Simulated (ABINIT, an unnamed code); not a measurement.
# PbO (F-43m): zone-centre phonons, part 2 of 2

Which modes does PbO (F-43m) have at the zone centre?

ABINIT 10.8.3; DFT LDA, scalar-relativistic, plane waves, PseudoDojo norm-conserving pseudopotentials.

So far. Step 3 (Self-consistent run for the response): The cell stands at -0.45 GPa: the relaxation ran with a smoothed and higher cutoff and on another k mesh. Step 4 (Linear response at Γ): The acoustic modes at Γ come out as far as 1.7 cm⁻¹ from zero, where they should vanish, a small numerical error. The relaxed cell has a = 5.515 Å (conventional setting).

The structure was built from a prototype and need not be the compound's stable phase.

**5. Zone-centre analysis**

anaddb reads the merged derivatives and imposes the acoustic sum rule.

anaddb.abi

```
ddb_filepath "gamma_DDB"
output_file "anaddb.abo"
outdata_prefix "anaddb"
asr 1
chneut 1
enunit 2
eivec 1
nph1l 1
qph1l 0.0 0.0 0.0 1.0
```

mrgddb.in

```
gamma_DDB
merged
2
dfpt_gammao_DDB
gso_DDB
```

Command:

```bash
$ mrgddb < mrgddb.in > mrgddb.log
$ OMP_NUM_THREADS=1 anaddb anaddb.abi > anaddb.log
```

anaddb.abo, the main output file:

```text
-outvars_anaddb: echo values of input variables ----------------------

 Miscellaneous information :
      enunit         2
       eivec         1
         asr         1
 First list of wavevector (reduced coord.) :
       nph1l         1
       qph1l
                     0.00000000E+00  0.00000000E+00  0.00000000E+00    1.000E+00

================================================================================

 read the DDB information and perform some checks

  ==== Info on the Cryst% object ====
 Real(R)+Recip(G) space primitive vectors, cartesian coordinates (Bohr,Bohr^-1):
 R(1)=  0.0000000  5.2113891  5.2113891  G(1)= -0.0959437  0.0959437  0.0959437
 R(2)=  5.2113891  0.0000000  5.2113891  G(2)=  0.0959437 -0.0959437  0.0959437
 R(3)=  5.2113891  5.2113891  0.0000000  G(3)=  0.0959437  0.0959437 -0.0959437
 Unit cell volume ucvol=  2.8306781E+02 bohr^3
 Angles (23,13,12)=  6.00000000E+01  6.00000000E+01  6.00000000E+01 degrees
 Time-reversal symmetry is present
 Reduced atomic positions [iatom, xred, symbol]:
    1)    0.0000000  0.0000000  0.0000000  Pb
    2)    0.2500000  0.2500000  0.2500000   O

 DDB file with 3 blocks has been read.

================================================================================

 Treat the first list of vectors

  Phonon wavevector (reduced coordinates) :  0.00000  0.00000  0.00000
 Phonon energies in Hartree :
   0.000000E+00  0.000000E+00  0.000000E+00  1.226270E-03  1.226270E-03
   1.226270E-03
 Phonon energies in meV     :
-  0.000000E+00  0.000000E+00  0.000000E+00  3.336850E+01  3.336850E+01
-  3.336850E+01
 Phonon frequencies in cm-1    :
-  0.000000E+00  0.000000E+00  0.000000E+00  2.691351E+02  2.691351E+02
-  2.691351E+02
 Phonon frequencies in Thz     :
-  0.000000E+00  0.000000E+00  0.000000E+00  8.068467E+00  8.068467E+00
-  8.068467E+00
 Phonon energies in Kelvin  :
-  0.000000E+00  0.000000E+00  0.000000E+00  3.872254E+02  3.872254E+02
-  3.872254E+02

 Eigendisplacements
 (will be given, for each mode : in cartesian coordinates
   for each atom the real part of the displacement vector,
   then the imaginary part of the displacement vector - absolute values smaller than 1.0d-7 are set to zero)
  Mode number    1   Energy    0.000000E+00
 Attention : low frequency mode.
   (Could be unstable or acoustic mode)
-  1  0.00000000E+00  0.00000000E+00  1.56773789E-03
-     0.00000000E+00  0.00000000E+00  0.00000000E+00
-  2  0.00000000E+00  0.00000000E+00  1.56773708E-03
-     0.00000000E+00  0.00000000E+00  0.00000000E+00
  Mode number    2   Energy    0.000000E+00
 Attention : low frequency mode.
   (Could be unstable or acoustic mode)
-  1  0.00000000E+00 -1.56773789E-03  0.00000000E+00
-     0.00000000E+00  0.00000000E+00  0.00000000E+00
-  2  0.00000000E+00 -1.56773708E-03  0.00000000E+00
-     0.00000000E+00  0.00000000E+00  0.00000000E+00
  Mode number    3   Energy    0.000000E+00
 Attention : low frequency mode.
   (Could be unstable or acoustic mode)
-  1  1.56773789E-03  0.00000000E+00  0.00000000E+00
-     0.00000000E+00  0.00000000E+00  0.00000000E+00
-  2  1.56773708E-03  0.00000000E+00  0.00000000E+00
-     0.00000000E+00  0.00000000E+00  0.00000000E+00
  Mode number    4   Energy    1.226270E-03
-  1  0.00000000E+00  0.00000000E+00  4.35642460E-04
-     0.00000000E+00  0.00000000E+00  0.00000000E+00
-  2  0.00000000E+00  0.00000000E+00 -5.64178434E-03
-     0.00000000E+00  0.00000000E+00  0.00000000E+00
  Mode number    5   Energy    1.226270E-03
-  1  0.00000000E+00  4.35642460E-04  0.00000000E+00
-     0.00000000E+00  0.00000000E+00  0.00000000E+00
-  2 -2.47259991E-07 -5.64178434E-03  0.00000000E+00
-     0.00000000E+00  0.00000000E+00  0.00000000E+00
  Mode number    6   Energy    1.226270E-03
-  1  4.35642460E-04  0.00000000E+00  0.00000000E+00
-     0.00000000E+00  0.00000000E+00  0.00000000E+00
-  2 -5.64178434E-03  2.47259991E-07  0.00000000E+00
-     0.00000000E+00  0.00000000E+00  0.00000000E+00

 Analysis of degeneracies and characters (maximum tolerance=1.00E-06 a.u.)
 For each vibration mode, or group of modes if degenerate,
 the characters are given for each symmetry operation (see the list in the log file).
 Symmetry characters of vibration mode #   1
       degenerate with vibration modes #   2 to    3
  3.0 -1.0 -1.0 -1.0  1.0 -1.0  1.0 -1.0 -0.0  0.0 -0.0  0.0  1.0 -1.0 -1.0  1.0
  0.0 -0.0 -0.0  0.0  1.0  1.0 -1.0 -1.0
 Symmetry characters of vibration mode #   4
       degenerate with vibration modes #   5 to    6
  3.0 -1.0 -1.0 -1.0  1.0 -1.0  1.0 -1.0  0.0 -0.0  0.0 -0.0  1.0 -1.0 -1.0  1.0
  0.0  0.0 -0.0 -0.0  1.0  1.0 -1.0 -1.0
-
```

Numbers from this step:

| Quantity | Value |
| --- | --- |
| highest optical zone-centre mode (no LO-TO term) | 269.1 cm⁻¹ |
| lowest optical zone-centre mode | 269.1 cm⁻¹ |

No LO-TO term; unit eigenvectors of the mass-weighted matrix, from anaddb's displacements. The modes at Γ (shares of kinetic energy by element, %):

| mode | frequency (cm⁻¹) | symmetry | Pb % | O % |
| --- | --- | --- | --- | --- |
| 1 | 0.0 | acoustic | 93 | 7 |
| 2 | 0.0 | acoustic | 93 | 7 |
| 3 | 0.0 | acoustic | 93 | 7 |
| 4 | 269.1 | T2 | 7 | 93 |
| 5 | 269.1 | T2 | 7 | 93 |
| 6 | 269.1 | T2 | 7 | 93 |

Displacements in mode 5 (269.1 cm⁻¹), the largest set to 1:
```
Pb1  0.00  0.08  0.00
O2   0.00 -1.00  0.00
```

The rule moves no optical mode by more than 0.1 cm⁻¹.

**6. Sum rules set otherwise (asr 0)**

Without the rule the raw error of the acoustic modes shows.

Edit anaddb.abi of step 5 so:

```diff
@@ -3,4 +3,4 @@
 outdata_prefix "anaddb"
-asr 1
-chneut 1
+asr 0
+chneut 0
 enunit 2
```

mrgddb.in is that of step 5.

anaddb.abo, the main output file:

```text
-outvars_anaddb: echo values of input variables ----------------------

 Miscellaneous information :
      enunit         2
       eivec         1
      chneut         0
 First list of wavevector (reduced coord.) :
       nph1l         1
       qph1l
                     0.00000000E+00  0.00000000E+00  0.00000000E+00    1.000E+00

================================================================================

 read the DDB information and perform some checks

  ==== Info on the Cryst% object ====
 Real(R)+Recip(G) space primitive vectors, cartesian coordinates (Bohr,Bohr^-1):
 R(1)=  0.0000000  5.2113891  5.2113891  G(1)= -0.0959437  0.0959437  0.0959437
 R(2)=  5.2113891  0.0000000  5.2113891  G(2)=  0.0959437 -0.0959437  0.0959437
 R(3)=  5.2113891  5.2113891  0.0000000  G(3)=  0.0959437  0.0959437 -0.0959437
 Unit cell volume ucvol=  2.8306781E+02 bohr^3
 Angles (23,13,12)=  6.00000000E+01  6.00000000E+01  6.00000000E+01 degrees
 Time-reversal symmetry is present
 Reduced atomic positions [iatom, xred, symbol]:
    1)    0.0000000  0.0000000  0.0000000  Pb
    2)    0.2500000  0.2500000  0.2500000   O

 DDB file with 3 blocks has been read.

================================================================================

 Treat the first list of vectors

  Phonon wavevector (reduced coordinates) :  0.00000  0.00000  0.00000
 Phonon energies in Hartree :
   7.927272E-06  7.927272E-06  7.927272E-06  1.226428E-03  1.226428E-03
   1.226428E-03
 Phonon energies in meV     :
-  2.157121E-01  2.157121E-01  2.157121E-01  3.337281E+01  3.337281E+01
-  3.337281E+01
 Phonon frequencies in cm-1    :
-  1.739835E+00  1.739835E+00  1.739835E+00  2.691698E+02  2.691698E+02
-  2.691698E+02
 Phonon frequencies in Thz     :
-  5.215894E-02  5.215894E-02  5.215894E-02  8.069509E+00  8.069509E+00
-  8.069509E+00
 Phonon energies in Kelvin  :
-  2.503234E+00  2.503234E+00  2.503235E+00  3.872753E+02  3.872753E+02
-  3.872753E+02

 Eigendisplacements
 (will be given, for each mode : in cartesian coordinates
   for each atom the real part of the displacement vector,
   then the imaginary part of the displacement vector - absolute values smaller than 1.0d-7 are set to zero)
  Mode number    1   Energy    7.927272E-06
 Attention : low frequency mode.
   (Could be unstable or acoustic mode)
-  1  0.00000000E+00  0.00000000E+00  1.56776627E-03
-     0.00000000E+00  0.00000000E+00  0.00000000E+00
-  2  0.00000000E+00  0.00000000E+00  1.56736946E-03
-     0.00000000E+00  0.00000000E+00  0.00000000E+00
  Mode number    2   Energy    7.927272E-06
 Attention : low frequency mode.
   (Could be unstable or acoustic mode)
-  1  0.00000000E+00 -1.56776627E-03  0.00000000E+00
-     0.00000000E+00  0.00000000E+00  0.00000000E+00
-  2  0.00000000E+00 -1.56736946E-03  0.00000000E+00
-     0.00000000E+00  0.00000000E+00  0.00000000E+00
  Mode number    3   Energy    7.927272E-06
 Attention : low frequency mode.
   (Could be unstable or acoustic mode)
-  1  1.56776627E-03  0.00000000E+00  0.00000000E+00
-     0.00000000E+00  0.00000000E+00  0.00000000E+00
-  2  1.56736946E-03  0.00000000E+00  0.00000000E+00
-     0.00000000E+00  0.00000000E+00  0.00000000E+00
  Mode number    4   Energy    1.226428E-03
-  1  0.00000000E+00  0.00000000E+00  4.35540307E-04
-     0.00000000E+00  0.00000000E+00  0.00000000E+00
-  2 -1.97703083E-07 -4.45424013E-07 -5.64188646E-03
-     0.00000000E+00  0.00000000E+00  0.00000000E+00
  Mode number    5   Energy    1.226428E-03
-  1  0.00000000E+00  4.35540307E-04  0.00000000E+00
-     0.00000000E+00  0.00000000E+00  0.00000000E+00
-  2 -1.23442173E-07 -5.64188646E-03  4.45428339E-07
-     0.00000000E+00  0.00000000E+00  0.00000000E+00
  Mode number    6   Energy    1.226428E-03
-  1  4.35540308E-04  0.00000000E+00  0.00000000E+00
-     0.00000000E+00  0.00000000E+00  0.00000000E+00
-  2 -5.64188648E-03  1.23457782E-07  1.97693336E-07
-     0.00000000E+00  0.00000000E+00  0.00000000E+00

 Analysis of degeneracies and characters (maximum tolerance=1.00E-06 a.u.)
 For each vibration mode, or group of modes if degenerate,
 the characters are given for each symmetry operation (see the list in the log file).
 Symmetry characters of vibration mode #   1
       degenerate with vibration modes #   2 to    3
  3.0 -1.0 -1.0 -1.0  1.0 -1.0  1.0 -1.0  0.0 -0.0  0.0 -0.0  1.0 -1.0 -1.0  1.0
  0.0  0.0 -0.0  0.0  1.0  1.0 -1.0 -1.0
 Symmetry characters of vibration mode #   4
       degenerate with vibration modes #   5 to    6
  3.0 -1.0 -1.0 -1.0  1.0 -1.0  1.0 -1.0 -0.0  0.0 -0.0  0.0  1.0 -1.0 -1.0  1.0
 -0.0  0.0  0.0  0.0  1.0  1.0 -1.0 -1.0
-
```

This step gave:

```
highest optical zone-centre mode (no LO-TO term) : 269.2 cm⁻¹
lowest optical zone-centre mode                  : 269.2 cm⁻¹
```

Zone-centre frequencies as printed; negative means imaginary. Modes:

| mode | frequency (cm⁻¹) |
| --- | --- |
| 1 | 1.74 |
| 2 | 1.74 |
| 3 | 1.74 |
| 4 | 269.2 |
| 5 | 269.2 |
| 6 | 269.2 |

**7. What came out**

```yaml
space_group_after_relaxation: F-43m
volume_per_atom: 21.0 Å³
gap_on_the_k_mesh: 0.229 eV
highest_optical_zone_centre_mode_no_lo_to_term: 269.1 cm⁻¹
imaginary_optical_modes_at_the_zone_centre_no_q_mesh_in_this_session: none
```

**Reading.** At the LDA level the optical modes of PbO (F-43m) at the zone centre lie at 269 cm⁻¹. The base run prints -0.45 GPa, mostly the error of a finite basis; the relaxation, with a smoothed and higher cutoff, had brought the cell to rest. A gap of 0.23 eV stands on the final mesh although smearing was kept, so ε∞, Born charges and the LO-TO term are missing. These are harmonic frequencies at zero temperature: anharmonic shifts and linewidths and thermal expansion are left out. Spin-orbit coupling is left out, which can matter for the heavy elements here. The structure is a hypothetical one, built on a prototype.

[Host names and launcher messages were left out of these logs when they were recorded.]

[Logs are printed without paths, hosts, clocks, repeated set-up lines and the standing remarks that a program may print on its own settings, such as how far it seeks lower states.]

[Hosts, paths, dates, database ids (printed as entryN), source tags and the programs' standing remarks are cut or masked in the printed files.]
